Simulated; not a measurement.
**MgI2/MgI2 (1T bilayer): band gap by G0W0 on PBE**

Aim: the quasiparticle gap of MgI2/MgI2 (1T bilayer), starting from PBE.

Program: an electronic-structure code. Level of theory: PBE, then G0W0 on it, plane waves, PAW. Results are calculated unless marked as measured.

## (1) Set-up

The cell holds 6 atoms: 2 Mg and 4 I. Its edges and angles: a = 4.210 Å, b = 4.210 Å, c = 47.000 Å, α = 90.0°, β = 90.0°, γ = 120.0°. Regions: layer 1 (MgI2), 3 atoms (1 Mg and 2 I); layer 2 (MgI2), 3 atoms (1 Mg and 2 I). Vacuum lies along c.

Structure file:

```cif
data_structure
_symmetry_space_group_name_H-M 'P 1'
_symmetry_Int_Tables_number 1
_cell_length_a 4.2100
_cell_length_b 4.2100
_cell_length_c 47.0000
_cell_angle_alpha 90.000
_cell_angle_beta 90.000
_cell_angle_gamma 120.000
_cell_volume 721.43
loop_
_atom_site_label
_atom_site_type_symbol
_atom_site_fract_x
_atom_site_fract_y
_atom_site_fract_z
_atom_site_occupancy
Mg1 Mg 0.00000 0.00000 0.43043 1
I2 I 0.33333 0.66667 0.46596 1
I3 I 0.66667 0.33333 0.39489 1
Mg4 Mg 0.33333 0.66667 0.56957 1
I5 I 0.00000 0.00000 0.60511 1
I6 I 0.66667 0.33333 0.53404 1
```

The start is a generated structure, not a measured one. At the settings of the band run the largest force is still 0.10 eV/Å. Spin-orbit coupling is left out unless a step names it. The default PAW set here is soft_2. Its files were made with PBE. The Coulomb interaction is cut off across the vacuum.

## (2) Relaxing the structure

A relaxation at this level of theory: leftover forces would pass straight into the levels.

This step: DFT, PBE-D3(BJ), plane waves, PAW.

Contents of input.yaml:

```yaml
crystal:
  lattice:
    - [4.21, 0.0, 0.0]
    - [-2.105, 3.6459669499, 0.0]
    - [0.0, 0.0, 47.0]
  atoms:
    - { symbol: Mg, position: [0.0, 0.0, 0.4304255319] }
    - { symbol: I, position: [0.3333333333, 0.6666666667, 0.4659574468] }
    - { symbol: I, position: [0.6666666667, 0.3333333333, 0.3948936171] }
    - { symbol: Mg, position: [0.3333333333, 0.6666666667, 0.5695744681] }
    - { symbol: I, position: [0.0, 0.0, 0.6051063829] }
    - { symbol: I, position: [0.6666666667, 0.3333333333, 0.5340425532] }
  periodic: [true, true, false]
kpoints:
  mp_grid: { grid: [6, 6, 1] }
hamiltonian:
  xc: pbe
  dispersion: d3bj
scf:
  occupations: { method: fermi_dirac, width: 0.02 }
relax:
  f_tol: 0.01
  max_steps: 100
  cell: {}
```

Started as:

```sh
> dft run input.yaml --threads 4 --pin off --max-ram 17510MiB --backend cpu --events-out ev --progress --plain --runs-dir out
```

Numbers of over 12 decimals in the logs are rounded to 6 here.

The log of the run:

```text
Engine: dft, aarch64-unknown-linux-gnu
Pseudopotentials: kind: paw
Pseudopotential: Mg, paw, valence charge 10, recommended cutoff 420 eV (normal), Mg.paw
Pseudopotential: I, paw, valence charge 17, recommended cutoff 420 eV (normal), I.paw
Functional definition: PBE
  parameter kappa = 0.804
  parameter beta = 0.066725
  exchange = pbe_x(kappa = kappa, mu = beta*pi^2/3)
  correlation = pbe_c(beta = beta)
Crystal: 6 atoms, lattice volume = 721.427 Å³
Basis set: ecut = 420 eV, 13939 PW (Γ), exchange–correlation on 60×60×640 points (8 copies of the dense FFT grid, shifted against one another)
Bands: 53, of which v1, the nominal top of the filled ones, is band 44 counted from 1 (43 counted from 0)
Symmetry: 6 space group operations
Space group: P3m1 (ITA 156), of the structure as read, at distance tolerance 9.0e-5 Å
k-points: 7 of 36 (time reversal used)
Non-local potential: Mg, projectors of the file, l = 0: 3, l = 1: 2, l = 2: 1
Non-local potential: I, projectors of the file, l = 0: 2, l = 1: 2, l = 2: 2, l = 3: 2
PAW form: soft (Blöchl's): semilocal exchange-correlation on the pseudo side does not see the compensation charge
PAW one-centre angular grid: Mg, 110 points (default); XC on 64 Gauss nodes
PAW one-centre angular grid: I, 590 points (default); XC on 64 Gauss nodes
Initial density: superposition of atomic densities (neutral atoms: chi_scale 0, normalization atom), corrected by the library's trained network
Initial wavefunctions: pseudopotential atomic-orbital guess
Functional: x = pbe(κ = 0.804, μ = 0.219515), c = pbe(β = 0.066725)
SCF iter   1: F=—  HF=-33907.162968 eV  |F-HF|=—  |Δ(HF+E_count)|=         —  Δρ=4.80e-4  dr2=6.89e-3  ethr=1.77e-3  ⟨swp⟩=22.6  Hψ=2599  notcnv=0  defer=2
preconditioner: auto → Resta (q_TF=auto, 1.921 Å⁻¹)  ε∞=1.6  [insulator: Δε(μ)=3.532 eV  Ē_g=9.864 eV  σ=0.020 eV  W_gap=1.00  n_scr=106 (ndim 8)  ℏωp=7.8 eV  f_vac=0.710  D(μ)=0.00/eV (n_scr^D=0)  ε∞_Penn≈1.6  vacuum switching on, ρ_ref=7.1e-3 e/Å³]
SCF iter   2: F=—  HF=-33907.159192 eV  |F-HF|=—  |Δ(HF+E_count)|=   3.78e-3  Δρ=3.06e-4  dr2=2.05e-3  ethr=7.83e-6  ⟨swp⟩=4.7  Hψ=978  notcnv=0  defer=25
SCF iter   3: F=—  HF=-33907.159099 eV  |F-HF|=—  |Δ(HF+E_count)|=   9.38e-5  Δρ=1.52e-4  dr2=2.76e-4  ethr=2.33e-6  ⟨swp⟩=2.7  Hψ=493  notcnv=0  defer=25
SCF iter   4: F=—  HF=-33907.159314 eV  |F-HF|=—  |Δ(HF+E_count)|=   2.15e-4  Δρ=5.66e-5  dr2=3.26e-5  ethr=3.14e-7  ⟨swp⟩=3.3  Hψ=578  notcnv=0  defer=25
SCF iter   5: F=—  HF=-33907.159177 eV  |F-HF|=—  |Δ(HF+E_count)|=   1.36e-4  Δρ=1.78e-5  dr2=2.56e-6  ethr=3.70e-8  ⟨swp⟩=2.9  Hψ=544  notcnv=0  defer=25
SCF iter   6: F=—  HF=-33907.159182 eV  |F-HF|=—  |Δ(HF+E_count)|=   4.14e-6  Δρ=6.06e-6  dr2=9.23e-7  ethr=2.91e-9  ⟨swp⟩=2.9  Hψ=631  notcnv=0  defer=25
SCF iter   7: F=—  HF=-33907.159182 eV  |F-HF|=—  |Δ(HF+E_count)|=   2.38e-8  Δρ=2.68e-6  dr2=1.05e-7  ethr=1.05e-9  ⟨swp⟩=3.3  Hψ=546  notcnv=0  defer=25
SCF iter   8: F=-33907.159182 eV  HF=-33907.159182 eV  |F-HF|=1.14e-7  |Δ(HF+E_count)|=   1.05e-7  Δρ=1.03e-6  dr2=6.41e-9  ethr=1.14e-10  ⟨swp⟩=6.4  Hψ=1285  notcnv=0
SCF 1 converged in 8 iterations: F = -33907.159182 eV  dr2 = 6.41e-9
  greatest PAW one-centre occupation: 1.000 electrons in one spin orbital (limit 2), on the Mg atom at site 3 (counted from 0), in its partial waves of l = 0
relax step   1: F+E_penalty+E_count = -33907.15918183 eV  Δ(F+E_penalty+E_count) = +0.000e0 eV  max|allowed force component| = 2.251e-1 eV/Å  Δτ_max = 0.0000 Å  P = -1.632 N/m  Ω = 721.427 Å³  fix = [c, alpha, beta]  reactions: c -0.000 N/m  (8 SCF iters, dr2 threshold 1.00e-7 eV, accepted)
[...]
relax step   2: F+E_penalty+E_count = -33907.18720802 eV  Δ(F+E_penalty+E_count) = -2.803e-2 eV  max|allowed force component| = 1.762e-1 eV/Å  Δτ_max = 0.1927 Å  P = -0.591 N/m  Ω = 711.602 Å³  energy of the carried Pulay correction = +2.362e-4 eV  fix = [c, alpha, beta]  reactions: c -0.000 N/m  (7 SCF iters, dr2 threshold 6.00e-7 eV, accepted)
[...]
relax step   3: F+E_penalty+E_count = -33907.19916007 eV  Δ(F+E_penalty+E_count) = -1.195e-2 eV  max|allowed force component| = 7.457e-2 eV/Å  Δτ_max = 0.0304 Å  P = -0.582 N/m  Ω = 706.940 Å³  energy of the carried Pulay correction = +3.494e-4 eV  fix = [c, alpha, beta]  reactions: c -0.000 N/m  (5 SCF iters, dr2 threshold 6.00e-7 eV, accepted)
[...]
relax step   4: F+E_penalty+E_count = -33907.20681064 eV  Δ(F+E_penalty+E_count) = -7.651e-3 eV  max|allowed force component| = 1.661e-2 eV/Å  Δτ_max = 0.0259 Å  P = -0.121 N/m  Ω = 695.588 Å³  energy of the carried Pulay correction = +6.282e-4 eV  fix = [c, alpha, beta]  reactions: c -0.000 N/m  (6 SCF iters, dr2 threshold 3.48e-7 eV, accepted)
[...]
relax step   5: F+E_penalty+E_count = -33907.20711952 eV  Δ(F+E_penalty+E_count) = -3.089e-4 eV  max|allowed force component| = 6.391e-3 eV/Å  Δτ_max = 0.0107 Å  P = +0.023 N/m  Ω = 693.854 Å³  energy of the carried Pulay correction = +6.712e-4 eV  fix = [c, alpha, beta]  reactions: c +0.000 N/m  (6 SCF iters, dr2 threshold 1.73e-8 eV, accepted)
[...]
relax step   6: F+E_penalty+E_count = -33907.20642186 eV  Δ(F+E_penalty+E_count) = +6.977e-4 eV  max|allowed force component| = 6.385e-3 eV/Å  Δτ_max = 0.0000 Å  P = +0.024 N/m  Ω = 693.854 Å³  fix = [c, alpha, beta]  reactions: c +0.000 N/m  stress off target by 2.43e-2 N/m on what of the cell is left free  SCF on the basis re-selected at this cell (its energy is not comparable with the rows above)  (6 SCF iters)
basis re-selected at this cell: Δ(F+E_penalty+E_count) = +6.977e-4 eV, ΔP = +0.001 N/m vs the last step (what re-selecting the basis moved, of the pressure what is left beyond the Pulay correction that the steps carried, after the strain that the cell walked since its last selection, with what the two solves' SCF thresholds leave and, on support functions, any second-order correction that the steps lacked; it is no m [...]
SCF converged after 6 iterations
Free energy (F): -33907.206422 eV
Harris-Foulkes:  -33907.206422 eV  (|F-HF|=5.82e-11)
Internal energy: -33907.206422 eV  (E = F + TS)
E sigma→0 (E₀):  -33907.206422 eV
Fermi energy:    -4.557179 eV
--- Per-component energies (eV) ---
  E_band       = -3232.826618
  E_kinetic    = 908.168501
  E_local      = -363535.712761  (includes V_loc(G=0)·N_el)
  E_nonlocal   = -171.205539
  E_hartree    = 180941.571326
  E_xc         = -570.587605
  E_vxc        = -589.711920  (∫ρ·V_xc dr)
  E_paw        = -19852.594351  (= ΣΔE_a)
  E_vpaw       = -1727.507871  (= ΣTr[D̂ρ^β])
  E_aug_tail   = -0.000062  (compensation charges beyond the density's cutoff)
  E_ewald      = 168374.794859
  E_disp       = -1.640790  (pairwise vdW)
  E_smearing   = -0.000000  (= −TS)
  E_closure    = 0.000000  (closes the sum)
  Σ components = -33907.206422   (vs F -33907.206422, Δ=0.00e0)
--- Forces (eV/Å), atoms counted from 1 ---
  atom   1  Mg     0.00000000     0.00000000     0.00033995
  atom   2  I      0.00000000     0.00000000     0.00316073
  atom   3  I      0.00000000    -0.00000000    -0.00638523
  atom   4  Mg     0.00000000    -0.00000000    -0.00008436
  atom   5  I      0.00000000    -0.00000000     0.00630388
  atom   6  I      0.00000000     0.00000000    -0.00333477
  max |Σ_I F_I| component: 2.06e-7 eV/Å
--- 2D stress c σ (N/m, compression-positive) ---
        0.024345       0.000000       0.000000
       -0.000000       0.024345      -0.000000
        0.000000      -0.000000       0.000000
  P = ½ c Tr σ = 0.0243 N/m
--- Relaxed structure (5 steps of the walk, 5 accepted, 1 SCFs on fresh bases) ---
  F+E_penalty+E_count = -33907.20642186 eV   max|allowed force component| = 6.385e-3 eV/Å   (the final SCF, on the basis selected at the relaxed cell)
  cell:  # Å, volume = 693.8537 Å³
    - [4.128761, 0.0, 0]
    - [-2.064380, 3.575612, 0]
    - [0, 0, 47.0]
  atoms:
    - { symbol: Mg, position: [-4.642304550589937e-18, 0, 0.427182] }
    - { symbol: I, position: [0.333333, 0.666667, 0.462853] }
    - { symbol: I, position: [0.666667, 0.333333, 0.391435] }
    - { symbol: Mg, position: [0.333333, 0.666667, 0.572822] }
    - { symbol: I, position: [4.949474812436177e-18, 0, 0.608565] }
    - { symbol: I, position: [0.666667, 0.333333, 0.537144] }
```

Run time: 34 s. Hardware: 4 threads of Arm Neoverse V1, shared host; peak memory 1.1 GiB.

The steps of the relaxation:

```csv
step,energy less that of the first step (eV),largest force component (eV/Å),volume (Å³)
1,0.0000,0.2251,721.43
2,-0.0280,0.1762,711.60
3,-0.0400,0.0746,706.94
4,-0.0476,0.0166,695.59
5,-0.0479,0.0064,693.85
6*,-0.0472,0.0064,693.85
```

Relaxation steps marked * repeat the geometry before them on a plane-wave basis chosen anew for their cell, so energy and pressure can jump there.

The run keeps the 6 symmetry operations that it works with, so distortions that break them were not tested.

| cell as run | before | after | change |
| --- | --- | --- | --- |
| a (Å) | 4.210 | 4.129 | -1.9 % |
| b (Å) | 4.210 | 4.129 | -1.9 % |

The atoms that moved most (Å, along periodic axes as changes of fractional coordinates times the final cell, across vacuum about the mean position):

```
atom     dx     dy      dz  length
  I3  0.000  0.000  -0.163   0.163
  I5  0.000  0.000   0.163   0.163
 Mg4  0.000  0.000   0.153   0.153
 Mg1  0.000  0.000  -0.152   0.152
  I2  0.000  0.000  -0.146   0.146
  I6  0.000  0.000   0.146   0.146
```

Final coordinates:

```xyz
6
Lattice="4.1288 0.0000 0.0000 -2.0644 3.5756 0.0000 0.0000 0.0000 47.0000" Properties=species:S:1:pos:R:3
Mg    0.0000    0.0000   20.0775
I     0.0000    2.3837   21.7541
I     2.0644    1.1919   18.3974
Mg    0.0000    2.3837   26.9226
I     0.0000    0.0000   28.6025
I     2.0644    1.1919   25.2458
```

## (3) Bands along the symmetry lines

The cheap functional maps the bands first; the places of the edges decide which points the dearer methods must see.

This step: DFT, PBE, plane waves, PAW.

The cell differs from the one that the last finished run ended in (c 47.000 → 43.600 Å).

Contents of input.yaml:

```yaml
crystal:
  lattice:
    - [4.1287607801, 0.0, 0.0]
    - [-2.06438039, 3.5756117217, 0.0]
    - [0.0, 0.0, 43.6]
  atoms:
    - { symbol: Mg, position: [0.0, 0.0, 0.4215036239] }
    - { symbol: I, position: [0.3333333333, 0.6666666667, 0.4599560001] }
    - { symbol: I, position: [0.6666666667, 0.3333333333, 0.3829690009] }
    - { symbol: Mg, position: [0.3333333333, 0.6666666667, 0.5785012685] }
    - { symbol: I, position: [0.0, 0.0, 0.6170309991] }
    - { symbol: I, position: [0.6666666667, 0.3333333333, 0.540040629] }
  periodic: [true, true, false]
kpoints:
  mp_grid: { grid: [6, 6, 1] }
  band_path:
    path:
      - [0, 0, 0]
      - [0.5, 0, 0]
      - [0.3333333333333, 0.3333333333333, 0]
      - [0, 0, 0]
    npoints: 10
hamiltonian:
  xc: pbe
scf:
  occupations: { method: fermi_dirac, width: 0.02 }
  n_extra_bands: 6
output:
  eigenvalues: true
  forces: true
  stress: true
  write_density: true
  write_potential: true
  elf: true
  volumetric_format: npy
```

The log of the run:

```text
[...]
Crystal: 6 atoms, lattice volume = 643.660 Å³
Basis set: ecut = 420 eV, 12409 PW (Γ), exchange–correlation on 60×60×600 points (8 copies of the dense FFT grid, shifted against one another)
Bands: 50, of which v1, the nominal top of the filled ones, is band 44 counted from 1 (43 counted from 0)
Symmetry: 6 space group operations
[...]
k-points: 7 of 36 (time reversal used)
[...]
SCF iter   1: F=—  HF=-33905.568697 eV  |F-HF|=—  |Δ(HF+E_count)|=         —  Δρ=5.10e-4  dr2=5.08e-3  ethr=1.77e-3  ⟨swp⟩=23.9  Hψ=2459  notcnv=0
[...]
SCF iter   7: F=-33905.565627 eV  HF=-33905.565626 eV  |F-HF|=1.91e-7  |Δ(HF+E_count)|=   1.52e-7  Δρ=2.11e-6  dr2=6.64e-8  ethr=1.14e-10  ⟨swp⟩=27.4  Hψ=3428  notcnv=0
SCF 1 converged in 7 iterations: F = -33905.565627 eV  dr2 = 6.64e-8
[...]
NSCF: frozen V_eff on 31 k-points
WARN: The input density's exchange-correlation potential varies sharply where the density is thin. Do not read a vacuum level from v_tot or v_xc, or from such a field of the output density. On a cell that repeats whose density bears no net charge and no dipole along the vacuum's axis use v_es (v_loc + v_h of the components); under efield.dipole_correction with no amplitude use v_es + v_field, which holds any external [...]
SCF converged after 7 iterations
Free energy (F): -33905.565627 eV
[...]
Internal energy: -33905.565627 eV  (E = F + TS)
E sigma→0 (E₀):  -33905.565627 eV
Fermi energy:    -4.556979 eV
[...]
--- Forces (eV/Å), atoms counted from 1 ---
  atom   1  Mg     0.00000000     0.00000000    -0.02614364
  atom   2  I     -0.00000000     0.00000000    -0.00669353
  atom   3  I      0.00000000    -0.00000000    -0.10265195
  atom   4  Mg     0.00000000     0.00000000     0.02658077
  atom   5  I      0.00000000     0.00000000     0.10239304
  atom   6  I     -0.00000000     0.00000000     0.00648499
  max |Σ_I F_I| component: 3.03e-5 eV/Å
--- 2D stress c σ (N/m, compression-positive) ---
        1.945622      -0.000000       0.000000
       -0.000000       1.945622       0.000000
        0.000000       0.000000       0.000000
  P = ½ c Tr σ = 1.9456 N/m
--- Band table (eV; the first three rows and the last of 7) ---
  k-point 0: bands = [... 40 lower, -6.3805, -6.3805, -6.3266, -6.3266, -2.3708, -1.8828 (-1.8828°), -1.4303 (-1.4303°), -1.3668 (-1.3668°), ... 2 higher]
  k-point 1: bands = [... 40 lower, -6.8930, -6.6035, -6.4892, -6.4053, -1.6279 (-1.6279°), -1.5064 (-1.5064°), -0.8404 (-0.8404°), -0.7248 (-0.7249°), ... 2 higher]
  k-point 2: bands = [... 40 lower, -7.0810, -6.8005, -6.7602, -6.6448, -2.3233, -2.2038, -0.9825, -0.7619, ... 2 higher]
  k-point 6: bands = [... 40 lower, -7.3516, -7.1720, -7.1646, -6.9946, -1.9716, -1.9145, -0.2631, 0.0122, ... 2 higher]
  ° read free of the cell's end (the report's vacuum.weakly_bound_levels)
```

It took 21 s on 4 threads; peak memory 1.4 GiB; 84 s of CPU time.

Reading the cycles: dr2 is the Hartree energy of the density residual (eV), the measure of convergence; HF is the Harris–Foulkes estimate of the energy, which meets the free energy F at convergence.

Numbers from this step:

```
filled bands                    : 44
gap                             : 3.545 eV
valence top at                  : Γ
conduction bottom at            : M
least direct gap                : 3.956 eV
cell height                     : 43.60 Å
thickness between outer atoms   : 10.21 Å
ionisation potential (top face) : 6.324 eV
electron affinity (top face)    : 2.779 eV
```

The gap is indirect, with the least direct gap 0.41 eV higher.

Electronic bands along the path, in eV, zero at the top of the highest nominally filled band:

```csv
point,band 41,band 42,band 43,band 44,band 45,band 46,band 47,band 48
Γ,-0.05,-0.05,0.00,0.00,3.96,4.44,4.90,4.96
halfway,-0.75,-0.35,-0.30,-0.19,4.46,4.57,5.45,5.66
M,-0.87,-0.66,-0.57,-0.44,3.54,3.69,5.27,5.36
halfway,-1.00,-0.87,-0.72,-0.60,4.10,4.24,5.96,6.05
K,-1.03,-0.85,-0.84,-0.67,4.35,4.41,6.06,6.34
halfway,-0.81,-0.74,-0.52,-0.29,4.74,4.87,5.95,5.96
Γ,-0.05,-0.05,0.00,0.00,3.96,4.44,4.90,4.96
```

Valence density in the ca plane at fractional y = 0.000, with atoms of Mg and I within 0.2 Å of it. It is the smooth field of the valence electrons, not physical close to the nuclei.

Values in units of 1e0 e/Å³, 6 rows by 16 columns, each cell a mean:
```
0.0 0.0 0.0 0.0 0.0 0.0 0.0 0.1 2.4 4.0 0.1 0.0 0.0 0.0 0.0 0.1
0.0 0.0 0.0 0.0 0.0 0.0 0.1 0.2 0.1 0.1 0.2 0.1 0.0 0.1 0.1 0.1
0.0 0.0 0.0 0.0 0.0 0.0 0.1 0.3 0.1 0.1 0.3 0.2 0.0 0.2 0.3 0.1
0.0 0.0 0.0 0.0 0.0 0.0 0.1 0.3 0.1 0.1 0.3 0.2 0.0 0.2 0.3 0.1
0.0 0.0 0.0 0.0 0.0 0.0 0.0 0.1 0.2 0.2 0.1 0.1 0.0 0.1 0.1 0.1
0.0 0.0 0.0 0.0 0.0 0.0 0.0 0.1 4.5 7.5 0.1 0.0 0.0 0.0 0.0 0.1
```
Columns run along c (16.0 Å, from fractional 0.22 to 0.59 of the cell), rows up along a (4.1 Å). Atoms in or near the plane, at fractional coordinates: Mg at (0.42, 0.00).

ELF in the ca plane at fractional y = 0.000, with atoms of Mg and I within 0.2 Å of it. It is the smooth field of the valence electrons, not physical close to the nuclei.

Values, 6 rows by 16 columns, each cell a mean:
```
0.00 0.00 0.00 0.00 0.00 0.01 0.05 0.15 0.19 0.23 0.15 0.06 0.01 0.05 0.08 0.11
0.00 0.00 0.00 0.00 0.01 0.09 0.41 0.60 0.29 0.22 0.60 0.41 0.05 0.40 0.54 0.23
0.00 0.00 0.00 0.00 0.02 0.27 0.69 0.73 0.44 0.35 0.72 0.66 0.10 0.66 0.78 0.45
0.00 0.00 0.00 0.00 0.02 0.23 0.66 0.73 0.44 0.35 0.72 0.63 0.09 0.63 0.76 0.41
0.00 0.00 0.00 0.00 0.00 0.05 0.27 0.47 0.21 0.16 0.47 0.28 0.03 0.27 0.38 0.17
0.00 0.00 0.00 0.00 0.00 0.00 0.03 0.09 0.23 0.26 0.09 0.03 0.01 0.02 0.04 0.12
```
Columns run along c (16.0 Å, from fractional 0.22 to 0.59 of the cell), rows up along a (4.1 Å). Atoms in or near the plane, at fractional coordinates: Mg at (0.42, 0.00).

(Part 1 of 2 ends here.)

[Paths, hosts, dates, memory and timing lines, banners, echoed tables and standing remarks are left out of the program output.]

[Logs are printed without paths, hosts, clocks, repeated set-up lines and the standing remarks that a program may print on its own settings, such as how far it seeks lower states.]

[Runs of the session that timed out or met a known fault of the program may be left out.]

[Cells called generated may have been cut or substituted from an entry of the Crystallography Open Database or the Materials Project.]

[Hosts, paths, dates, database ids (printed as entryN), source tags and the programs' standing remarks are cut or masked in the printed files.]
